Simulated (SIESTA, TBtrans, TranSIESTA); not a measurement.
# Green-function transport: 5 atomic layers of ZnSe(001), Se-terminated, between Al(100) leads, part 3 of 5

Which level of theory is enough for the transmission of 5 atomic layers of ZnSe(001), Se-terminated, between Al(100) leads? The current runs along the third cell vector; the first and last atoms are layers of the leads.

SIESTA 5.4.2, TranSIESTA 5.4.2 and TBtrans 5.4.2; PBE, numerical atomic orbitals (DZP), PseudoDojo norm-conserving files converted to PSML; other levels are named step by step (the session's first sound run).

So far. Step 2 (The electrode): SIESTA lists orbital radii in bohr. The longest on the lead's atoms, 7.97 bohr, is 4.22 Å, so two such orbitals overlap up to 8.43 Å; the nearest atoms of layers two apart are 10.30 Å apart. The projectors of the pseudopotentials let the Hamiltonian reach a little farther than the overlap. Step 3 (Self-consistent junction, 0 V, case PBE, DZP): The open region is not held to a fixed charge; it ends 0.0028 electron over neutrality, which is small.

### Step 4. Transmission at zero bias, case PBE, DZP

This step: PBE, numerical atomic orbitals (DZP), PseudoDojo norm-conserving files converted to PSML; open system by non-equilibrium Green functions (TBtrans 5.4.2).

With the Hamiltonian fixed, the transmission follows on an energy grid along the real axis; no further self-consistency is needed.

TBT.fdf

```
TS.Voltage 0 eV
%block TBT.k
  12 0 0 0.0
  0 12 0 0.0
  0 0 1 0.0
%endblock TBT.k
%block TBT.Contour.line
  from -1.02 eV to 1.02 eV
  delta 0.04 eV
  method mid-rule
%endblock TBT.Contour.line
TBT.T.Bulk true
TBT.DOS.Gf true
TBT.T.Eig 0
TBT.Elecs.Eta 0.0001 eV
%include DEV.fdf
```

On the command line:

```
> OMP_NUM_THREADS=1 mpirun -n 4 tbtrans TBT.fdf > dzp.tbt0.out
```

The log of the run:

```text
[set-up: chosen lines alone; mixer, timer, moment and ruler lines and repeats of a warning are left out throughout]
                           *  WELCOME TO TBtrans  *
reinit: Reading from file TBT.fdf
reinit: System Label: DEV
tbt: Number of transport k-points = 74
tbt: Electronic temperature (reference)             =  300.0000 K
tbt: No applied bias
tbt:           >> Electrodes <<
tbt: >> Left
tbt:   Chemical shift                               =    0.000000 eV
tbt:   Electronic temperature                       =  300.000000 K
tbt:   Electrode self-energy imaginary Eta          =  0.1000E-03 eV
tbt: >> Right
tbt:   Chemical shift                               =    0.000000 eV
tbt:   Electronic temperature                       =  300.000000 K
tbt:   Electrode self-energy imaginary Eta          =  0.1000E-03 eV
ts:              >> TBtrans contour <<
 Left principal cell is perfect!
 Right principal cell is perfect!
Region (15): [A]-device
  [ 9 -- 23 ]
  [ 1 -- 8 ]
  [ 9 -- 14 ]
  [ 24 -- 31 ]
  [ 17 -- 23 ]
Region (3): [TRI] device region
tbt: [memory] sum of electrode and sparse: 21.909 MB
tbt: Estimated file size of DEV.TBT.nc: 6.242 MB
[...]
Currents (ensure entire Fermi function window):
Left -> Right, V [V] / I [A]:  0.00000     V /  0.00000     A
Left -> Right, V [V] / P [W]:  0.00000     V /  0.00000     W
```

Elapsed: 2.3 min, on 4 MPI ranks of Arm Neoverse V1, shared host; peak memory 0.25 GiB.

This step gave:

| Item | Value |
| --- | --- |
| transmission at the Fermi level | 0.1903 |
| open channels of the lead | 3.173 |
| conductance | 0.2059 G₀ |
| conductance per area | 9.77e13 S/m² |

One spin. The transmission by energy, zero at the Fermi level:

```csv
energy (eV),transmission
-1.000,0.104
-0.920,0.105
-0.880,0.101
-0.800,0.102
-0.720,0.103
-0.640,0.110
-0.600,0.107
-0.520,0.111
-0.440,0.117
-0.360,0.125
-0.320,0.151
-0.240,0.172
-0.160,0.187
-0.120,0.185
-0.040,0.225
0.000,0.190
0.040,0.200
0.080,0.256
0.120,0.243
0.160,0.221
0.240,0.270
0.320,0.293
0.360,0.295
0.440,0.349
0.520,0.373
0.600,0.357
0.640,0.365
0.720,0.401
0.800,0.435
0.880,0.459
0.920,0.482
1.000,0.520
```

At the mean Fermi level; k in fractions of b1, b2. Transmission by k, the first 40 of 74 rows:

```csv
k1,k2,weight,t
-0.4167,0,0.01389,0.002615
-0.3333,0,0.01389,0.08484
-0.25,0,0.01389,0.1284
-0.1667,0,0.01389,0.3175
-0.08333,0,0.01389,0.2122
0,0,0.006944,0.4123
0.5,0,0.006944,2.09e-4
-0.4167,0.08333,0.01389,0.1752
-0.3333,0.08333,0.01389,0.07067
-0.25,0.08333,0.01389,0.01529
-0.1667,0.08333,0.01389,0.1606
-0.08333,0.08333,0.01389,0.2311
0,0.08333,0.01389,0.21
0.08333,0.08333,0.01389,0.2311
0.1667,0.08333,0.01389,0.1606
0.25,0.08333,0.01389,0.01529
0.3333,0.08333,0.01389,0.07067
0.4167,0.08333,0.01389,0.1752
0.5,0.08333,0.01389,0.003163
-0.4167,0.1667,0.01389,0.2323
-0.3333,0.1667,0.01389,0.4996
-0.25,0.1667,0.01389,0.3329
-0.1667,0.1667,0.01389,0.5692
-0.08333,0.1667,0.01389,0.1726
0,0.1667,0.01389,0.3165
0.08333,0.1667,0.01389,0.1726
0.1667,0.1667,0.01389,0.5692
0.25,0.1667,0.01389,0.3329
0.3333,0.1667,0.01389,0.4996
0.4167,0.1667,0.01389,0.2323
0.5,0.1667,0.01389,0.01993
-0.4167,0.25,0.01389,0.1307
-0.3333,0.25,0.01389,0.2878
-0.25,0.25,0.01389,0.2431
-0.1667,0.25,0.01389,0.3289
-0.08333,0.25,0.01389,0.01485
0,0.25,0.01389,0.1283
0.08333,0.25,0.01389,0.01485
0.1667,0.25,0.01389,0.3289
0.25,0.25,0.01389,0.2431
```

Mulliken DOS an atom, one spin over height of the atomic layer and energy from the Fermi level.

Ten even steps from '_' (0.044 states/eV) to '@' (0.277 states/eV), each cell a mean:
```
**@@++++--++++%%##**
**@@++==::==++%%##**
**@@==--::--==%%##**
++%%==--..--==%%##++
++%%==--..::==%%**++
**@@==--..--==%%##++
**@@==::..::==@@##**
++@@==::..::==%%##**
++@@==::..::==%%##**
**@@==--..--==@@%%%%
**%%==::..::++@@####
++%%--..__..--%%**++
==##--..__..--##++++
==##--..__..--##++==
++##--..__..--##**==
==##::______::##++==
==**::______::**++++
++##::______::****++
++##::______::****==
==**::______::**++==
==**::______::**++==
==**::______::****==
```
Columns: height of the atomic layer (Å) from 9.09 to 23.8 (not evenly spaced); rows upwards: energy from the Fermi level (eV) from -1 to 1.

One spin. Open channels of the lead against energy, zero at the Fermi level:

```csv
energy (eV),open channels of the lead
-1.000,3.09
-0.920,3.14
-0.880,3.14
-0.800,3.09
-0.720,3.03
-0.640,3.03
-0.600,3.06
-0.520,3.01
-0.440,3.01
-0.360,3.12
-0.320,3.14
-0.240,3.20
-0.160,3.26
-0.120,3.26
-0.040,3.31
0.000,3.17
0.040,3.23
0.120,3.17
0.160,3.13
0.240,3.13
0.320,3.35
0.360,3.35
0.440,3.30
0.520,3.55
0.600,3.66
0.640,3.60
0.720,3.66
0.800,3.60
0.880,3.55
0.920,3.58
1.000,3.66
```

One spin; device region. The density of states, device by energy, zero at the Fermi level; read off at these points:

```csv
energy (eV),"density of states, device (states/eV)"
-1.000,2.13
-0.920,2.11
-0.800,2.12
-0.720,2.19
-0.600,2.26
-0.520,2.25
-0.440,2.23
-0.320,2.34
-0.240,2.26
-0.160,2.44
-0.040,2.72
0.000,2.45
0.040,3.04
0.120,3.16
0.160,2.92
0.240,2.90
0.320,2.79
0.440,3.02
0.520,2.81
0.600,2.72
0.720,2.76
0.760,2.92
0.800,2.82
0.920,2.99
0.960,3.11
1.000,3.06
```

The conductance is 0.206 G0. By hand: With G0 = 2e²/h = 77.48 µS, G = 0.206 × 77.48 µS = 15.9 µS, a resistance of 62.7 kΩ a cell. Per area that is a resistance of 0.0102 Ω µm², or 9.58 fΩ m² once the contact resistance of the lead's 3.234 channels (thermal mean) is taken off.

### Step 5. Self-consistent junction, 0 V, case basis SZ

This step: PBE, numerical atomic orbitals (SZ), PseudoDojo norm-conserving files converted to PSML; open system by non-equilibrium Green functions (TranSIESTA 5.4.2).

Changed here: basis SZ. A smaller basis is cheaper as a rule and a larger one more complete; the conductance shows what that is worth. The electrode was run again at this level first.

DEV.fdf

```
SystemLabel DEV
NumberOfAtoms 31
NumberOfSpecies 3
%block ChemicalSpeciesLabel
  1 13 Al
  2 34 Se
  3 30 Zn
%endblock ChemicalSpeciesLabel
LatticeConstant 1.0 Ang
%block LatticeVectors
  4.040000 0.000000 0.000000
  0.000000 4.040000 0.000000
  0.000000 0.000000 32.915757
%endblock LatticeVectors
AtomicCoordinatesFormat Ang
%block AtomicCoordinatesAndAtomicSpecies
  0.000000 0.000000 1.010000 1
  2.020000 2.020000 1.010000 1
  2.020000 0.000000 3.030000 1
  0.000000 2.020000 3.030000 1
  0.000000 0.000000 5.050000 1
  2.020000 2.020000 5.050000 1
  2.020000 0.000000 7.070000 1
  0.000000 2.020000 7.070000 1
  0.000000 0.000000 9.090000 1
  2.020000 2.020000 9.090000 1
  2.020000 0.000000 11.110000 1
  0.000000 2.020000 11.110000 1
  0.000000 0.000000 12.565919 2
  2.020000 0.000000 14.006899 3
  2.020000 2.020000 15.447879 2
  0.000000 2.020000 16.888859 3
  0.000000 0.000000 18.329838 2
  2.020000 0.000000 19.785757 1
  0.000000 2.020000 19.785757 1
  0.000000 0.000000 21.805757 1
  2.020000 2.020000 21.805757 1
  2.020000 0.000000 23.825757 1
  0.000000 2.020000 23.825757 1
  0.000000 0.000000 25.845757 1
  2.020000 2.020000 25.845757 1
  2.020000 0.000000 27.865757 1
  0.000000 2.020000 27.865757 1
  0.000000 0.000000 29.885757 1
  2.020000 2.020000 29.885757 1
  2.020000 0.000000 31.905757 1
  0.000000 2.020000 31.905757 1
%endblock AtomicCoordinatesAndAtomicSpecies
XC.Functional GGA
XC.Authors PBE
PAO.BasisSize SZ
PAO.EnergyShift 0.01 Ry
PAO.SplitNorm 0.15
Mesh.Cutoff 300 Ry
ElectronicTemperature 300 K
Spin non-polarized
MaxSCFIterations 200
SCF.MustConverge true
SCF.DM.Tolerance 0.002
SCF.H.Tolerance 0.03 eV
TS.SCF.DM.Tolerance 0.0001
TS.SCF.H.Tolerance 2.205e-04 Ry
SCF.Mixer.Method Pulay
SCF.Mixer.Weight 0.05
SCF.Mixer.History 10
WriteMullikenPop 1
%block kgrid.MonkhorstPack
  6 0 0 0.0
  0 6 0 0.0
  0 0 2 0.0
%endblock kgrid.MonkhorstPack
%block TS.Elecs
  Left
  Right
%endblock TS.Elecs
%block TS.Elec.Left
  HS ELEC.TSHS
  DM-init bulk
  chemical-potential Left
  semi-inf-direction -A3
  electrode-position 1
  bulk true
  Eta 0.0001 eV
  Out-of-core true
  tbt.Out-of-core false
%endblock TS.Elec.Left
%block TS.Elec.Right
  HS ELEC.TSHS
  DM-init bulk
  chemical-potential Right
  semi-inf-direction +A3
  electrode-position end -1
  bulk true
  Eta 0.0001 eV
  Out-of-core true
  tbt.Out-of-core false
%endblock TS.Elec.Right
%block TS.ChemPots
  Left
  Right
%endblock TS.ChemPots
%block TS.ChemPot.Left
  mu V/2
  contour.eq
    begin
      C-Left
      T-Left
    end
%endblock TS.ChemPot.Left
%block TS.Contour.C-Left
  part circle
  from -150.0 eV + V/2 to -10 kT + V/2
  points 40
  method g-legendre
%endblock TS.Contour.C-Left
%block TS.Contour.T-Left
  part tail
  from prev to inf
  points 10
  method g-fermi
%endblock TS.Contour.T-Left
%block TS.ChemPot.Right
  mu -V/2
  contour.eq
    begin
      C-Right
      T-Right
    end
%endblock TS.ChemPot.Right
%block TS.Contour.C-Right
  part circle
  from -150.0 eV - V/2 to -10 kT - V/2
  points 40
  method g-legendre
%endblock TS.Contour.C-Right
%block TS.Contour.T-Right
  part tail
  from prev to inf
  points 10
  method g-fermi
%endblock TS.Contour.T-Right
TS.Elecs.Neglect.Principal true
TS.Contours.Eq.Pole 2.5 eV
%block TS.Contours.nEq
  neq
%endblock TS.Contours.nEq
%block TS.Contour.nEq.neq
  part line
  from -|V|/2 - 5 kT to |V|/2 + 5 kT
  delta 0.02 eV
  method mid-rule
%endblock TS.Contour.nEq.neq
Diag.ParallelOverK true
SaveElectrostaticPotential true
DM.UseSaveDM true
SolutionMethod transiesta
TS.Voltage 0 eV
TS.SCF.dQ.Converge false
TS.Contours.nEq.Eta 0.005 eV
```

On the command line:

```
> OMP_NUM_THREADS=1 mpirun -n 4 siesta DEV.fdf > sz.scf0.out
```

The log of the run:

```text
[...]
initatomlists: Number of atoms, orbitals, and projectors:     31   151   558
siesta: k-grid: Number of k-points = 46
ts: Voltage                                         =    0.0000 Volts
Attempting to read DM, EDM from TSDE file... Failed...
Attempting to read DM from file... Failed...
InitMesh: MESH = 48 x 48 x 360 = 829440
[...]
iscf     Eharris(eV)        E_KS(eV)     FreeEng(eV)     dDmax    Ef(eV) dHmax(eV)
[...]
ts-scf:   11   -23434.020828   -23433.930147   -23433.930147  0.001020 -4.060443  0.096306
[...]
ts-scf:   13   -23433.878209   -23433.891230   -23433.891230  0.000186 -4.060443  0.000771
ts-q:   117.182    23.242     0.770    23.242     0.815  0.861E-02
ts-scf:   14   -23433.890697   -23433.890974   -23433.890974  0.000011 -4.060443  0.000662
[...]
SCF Convergence by DM+H criterion
max |DM_out - DM_in|         :     0.0000105188
max |H_out - H_in|      (eV) :     0.0006615705
     Q(TS) - Q(dev)          :     0.0086125012
SCF cycle converged after 14 iterations
Total charge                  [Q]  :    166.00861
Excess charge                [dQ]  :  8.61250E-03
siesta:         Total =  -22869.134496
siesta:         Fermi =      -4.060443
Job completed
```

Run time: 50 s. Hardware: 4 MPI ranks; peak memory 1 GiB.

The open region is not held to a fixed charge; it ends 0.0086 electron over neutrality, which is small. The largest force on an atom between the electrode layers and over 3 Å from them is 5.4 eV/Å, so this geometry lies far from its minimum at this level.

### Step 6. Transmission at zero bias, case basis SZ

This step: PBE, numerical atomic orbitals (SZ), PseudoDojo norm-conserving files converted to PSML; open system by non-equilibrium Green functions (TBtrans 5.4.2).

TBT.fdf is that of step 4.

On the command line:

```
> OMP_NUM_THREADS=1 mpirun -n 4 tbtrans TBT.fdf > sz.tbt0.out
```

The log of the run:

```text
[set-up: chosen lines alone; mixer, timer, moment and ruler lines and repeats of a warning are left out throughout]
                           *  WELCOME TO TBtrans  *
reinit: Reading from file TBT.fdf
reinit: System Label: DEV
tbt: Number of transport k-points = 74
tbt: Electronic temperature (reference)             =  300.0000 K
tbt: No applied bias
tbt:           >> Electrodes <<
tbt: >> Left
tbt:   Chemical shift                               =    0.000000 eV
tbt:   Electronic temperature                       =  300.000000 K
[...]
tbt:   Electronic temperature                       =  300.000000 K
tbt:   Electrode self-energy imaginary Eta          =  0.1000E-03 eV
ts:              >> TBtrans contour <<
 Left principal cell is perfect!
 Right principal cell is perfect!
Region (15): [A]-device
  [ 9 -- 23 ]
  [ 1 -- 8 ]
  [ 9 -- 14 ]
  [ 24 -- 31 ]
  [ 17 -- 23 ]
Region (3): [TRI] device region
tbt: [memory] sum of electrode and sparse: 2.458 MB
tbt: Estimated file size of DEV.TBT.nc: 2.223 MB
[...]
Currents (ensure entire Fermi function window):
Left -> Right, V [V] / I [A]:  0.00000     V /  0.00000     A
Left -> Right, V [V] / P [W]:  0.00000     V /  0.00000     W
```

The job ended after 7.1 s (4 MPI ranks; peak memory 0.18 GiB).

One spin. Table of transmission by energy, zero at the Fermi level:

```csv
energy (eV),transmission
-1.000,0.0352
-0.920,0.0350
-0.880,0.0364
-0.800,0.0340
-0.720,0.0329
-0.640,0.0322
-0.600,0.0320
-0.520,0.0391
-0.480,0.0409
-0.440,0.0343
-0.360,0.0336
-0.320,0.0366
-0.240,0.0479
-0.200,0.0612
-0.160,0.0502
-0.120,0.0511
-0.040,0.0507
0.000,0.0507
0.040,0.0513
0.120,0.0567
0.160,0.0610
0.200,0.0657
0.240,0.0652
0.320,0.0562
0.360,0.0529
0.400,0.0832
0.440,0.0548
0.520,0.0579
0.560,0.0838
0.600,0.0626
0.640,0.0649
0.720,0.0623
0.800,0.0594
0.880,0.0589
0.920,0.0593
1.000,0.0619
```

The conductance is 0.0512 G0, 0.25 times that of the case PBE, DZP. Per area that is a resistance of 0.0411 Ω µm².

### Step 7. The junction at zero bias, case basis DZ

This step: PBE, numerical atomic orbitals (DZ), PseudoDojo norm-conserving files converted to PSML; open system by non-equilibrium Green functions (TranSIESTA 5.4.2).

Changed here: basis DZ. A smaller basis is cheaper as a rule and a larger one more complete; the conductance shows what that is worth. The electrode was run again at this level first.

DEV.fdf, as its differences from that of step 5:

```diff
@@ -50,3 +50,3 @@
 XC.Authors PBE
-PAO.BasisSize SZ
+PAO.BasisSize DZ
 PAO.EnergyShift 0.01 Ry
```

On the command line:

```
> OMP_NUM_THREADS=1 mpirun -n 4 siesta DEV.fdf > dz.scf0.out
```

The log of the run:

```text
[...]
initatomlists: Number of atoms, orbitals, and projectors:     31   279   558
siesta: k-grid: Number of k-points = 46
ts: Voltage                                         =    0.0000 Volts
Attempting to read DM, EDM from TSDE file... Failed...
Attempting to read DM from file... Failed...
InitMesh: MESH = 48 x 48 x 360 = 829440
[...]
iscf     Eharris(eV)        E_KS(eV)     FreeEng(eV)     dDmax    Ef(eV) dHmax(eV)
[...]
ts-scf:   29   -23444.092249   -23444.091671   -23444.091671  0.000229 -4.470530  0.002109
[...]
ts-scf:   31   -23444.092726   -23444.091127   -23444.091127  0.000101 -4.470530  0.000757
ts-q:   118.758    24.687    -0.778    24.687    -0.661  0.597E-02
ts-scf:   32   -23444.091781   -23444.091434   -23444.091434  0.000039 -4.470530  0.001393
[...]
SCF Convergence by DM+H criterion
max |DM_out - DM_in|         :     0.0000385182
max |H_out - H_in|      (eV) :     0.0013931153
     Q(TS) - Q(dev)          :     0.0059733832
SCF cycle converged after 32 iterations
Total charge                  [Q]  :    166.00597
Excess charge                [dQ]  :  5.97338E-03
siesta:         Total =  -22887.462628
siesta:         Fermi =      -4.470530
Job completed
```

It took 3.1 min on 4 MPI ranks; peak memory 1.2 GiB.

The open region is not held to a fixed charge; it ends 0.0060 electron over neutrality, which is small. The largest force on an atom between the electrode layers and over 3 Å from them is 3.7 eV/Å, so this geometry lies far from its minimum at this level.

### Step 8. T(E) at 0 V, case basis DZ

This step: PBE, numerical atomic orbitals (DZ), PseudoDojo norm-conserving files converted to PSML; open system by non-equilibrium Green functions (TBtrans 5.4.2).

TBT.fdf is that of step 6.

On the command line:

```
> OMP_NUM_THREADS=1 mpirun -n 4 tbtrans TBT.fdf > dz.tbt0.out
```

The log of the run:

```text
[set-up: chosen lines alone; mixer, timer, moment and ruler lines and repeats of a warning are left out throughout]
                           *  WELCOME TO TBtrans  *
reinit: Reading from file TBT.fdf
reinit: System Label: DEV
tbt: Number of transport k-points = 74
tbt: Electronic temperature (reference)             =  300.0000 K
tbt: No applied bias
tbt:           >> Electrodes <<
tbt: >> Left
tbt:   Chemical shift                               =    0.000000 eV
tbt:   Electronic temperature                       =  300.000000 K
[...]
tbt:   Electronic temperature                       =  300.000000 K
tbt:   Electrode self-energy imaginary Eta          =  0.1000E-03 eV
ts:              >> TBtrans contour <<
 Left principal cell is perfect!
 Right principal cell is perfect!
Region (15): [A]-device
  [ 9 -- 23 ]
  [ 1 -- 8 ]
  [ 9 -- 14 ]
  [ 24 -- 31 ]
  [ 17 -- 23 ]
Region (3): [TRI] device region
tbt: [memory] sum of electrode and sparse: 6.753 MB
tbt: Estimated file size of DEV.TBT.nc: 4.067 MB
[...]
Currents (ensure entire Fermi function window):
Left -> Right, V [V] / I [A]:  0.00000     V /  0.00000     A
Left -> Right, V [V] / P [W]:  0.00000     V /  0.00000     W
```

The job ended after 36 s (4 MPI ranks; peak memory 0.19 GiB).

One spin. Table of transmission by energy, zero at the Fermi level:

energy (eV), transmission and a bar from the least value:
```
   -1.000      0.119 #
   -0.960      0.119 #
   -0.880      0.118 
   -0.840      0.116 
   -0.800      0.114 
   -0.720      0.116 
   -0.680      0.134 ##
   -0.640      0.127 #
   -0.560      0.119 #
   -0.520      0.118 
   -0.440      0.121 #
   -0.400      0.119 #
   -0.360      0.128 ##
   -0.280      0.168 ######
   -0.240      0.172 ######
   -0.200      0.182 #######
   -0.120      0.223 ############
   -0.080      0.214 ###########
   -0.040      0.220 ############
    0.000      0.212 ###########
    0.040      0.200 #########
    0.080      0.180 #######
    0.120      0.179 #######
    0.200      0.232 #############
    0.240      0.245 ##############
    0.280      0.251 ###############
    0.360      0.236 #############
    0.400      0.254 ###############
    0.440      0.260 ################
    0.520      0.315 ######################
    0.560      0.344 #########################
    0.640      0.289 ###################
    0.680      0.296 ####################
    0.720      0.319 ######################
    0.800      0.331 ########################
    0.840      0.337 ########################
    0.880      0.352 ##########################
    0.960      0.374 ############################
    1.000      0.389 ##############################
```

The conductance is 0.209 G0, 1.3 % over that of the case PBE, DZP. Per area that is a resistance of 0.0101 Ω µm², or 9.45 fΩ m² once the contact resistance of the lead's 3.257 channels (thermal mean) is taken off.

### Step 9. Self-consistent junction, 0 V, case energy shift 0.02 Ry

This step: PBE, numerical atomic orbitals (DZP), PseudoDojo norm-conserving files converted to PSML; open system by non-equilibrium Green functions (TranSIESTA 5.4.2).

Changed here: energy shift 0.02 Ry. The energy shift sets how far the orbitals reach: a smaller one gives longer tails, which matter for tunnelling. The electrode was run again at this level first.

DEV.fdf, as its differences from that of step 7:

```diff
@@ -50,4 +50,4 @@
 XC.Authors PBE
-PAO.BasisSize DZ
-PAO.EnergyShift 0.01 Ry
+PAO.BasisSize DZP
+PAO.EnergyShift 0.02 Ry
 PAO.SplitNorm 0.15
```

On the command line:

```
> OMP_NUM_THREADS=1 mpirun -n 4 siesta DEV.fdf > short.scf0.out
```

The log of the run:

```text
[...]
initatomlists: Number of atoms, orbitals, and projectors:     31   430   558
siesta: k-grid: Number of k-points = 46
ts: Voltage                                         =    0.0000 Volts
Attempting to read DM, EDM from TSDE file... Failed...
Attempting to read DM from file... Failed...
InitMesh: MESH = 48 x 48 x 360 = 829440
[...]
iscf     Eharris(eV)        E_KS(eV)     FreeEng(eV)     dDmax    Ef(eV) dHmax(eV)
[...]
ts-scf:   16   -23411.001010   -23410.998067   -23410.998067  0.000102 -3.940051  0.006068
[...]
ts-scf:   18   -23410.997727   -23410.997906   -23410.997906  0.000029 -3.940051  0.005285
ts-q:   115.746    21.679     2.270    21.679     2.310  0.460E-02
ts-scf:   19   -23410.996200   -23410.997085   -23410.997085  0.000087 -3.940051  0.000918
[...]
SCF Convergence by DM+H criterion
max |DM_out - DM_in|         :     0.0000866853
max |H_out - H_in|      (eV) :     0.0009181014
     Q(TS) - Q(dev)          :     0.0045958176
SCF cycle converged after 19 iterations
Total charge                  [Q]  :    166.00460
Excess charge                [dQ]  :  4.59582E-03
siesta:         Total =  -22894.490843
siesta:         Fermi =      -3.940051
Job completed
```

It took 5.5 min on 4 MPI ranks; peak memory 1.5 GiB.

The open region is not held to a fixed charge; it ends 0.0046 electron over neutrality, which is small. The largest force on an atom between the electrode layers and over 3 Å from them is 3.4 eV/Å, so this geometry lies far from its minimum at this level.

(Continued in part 4 of 5.)

[Logs are printed without paths, hosts, clocks, repeated set-up lines and the standing remarks that a program may print on its own settings, such as how far it seeks lower states.]

[Hosts, paths, dates, database ids (printed as entryN), source tags and the programs' standing remarks are cut or masked in the printed files.]

[The hand estimate by Mott's formula is printed only where it lies within 25 % of the full integral.]
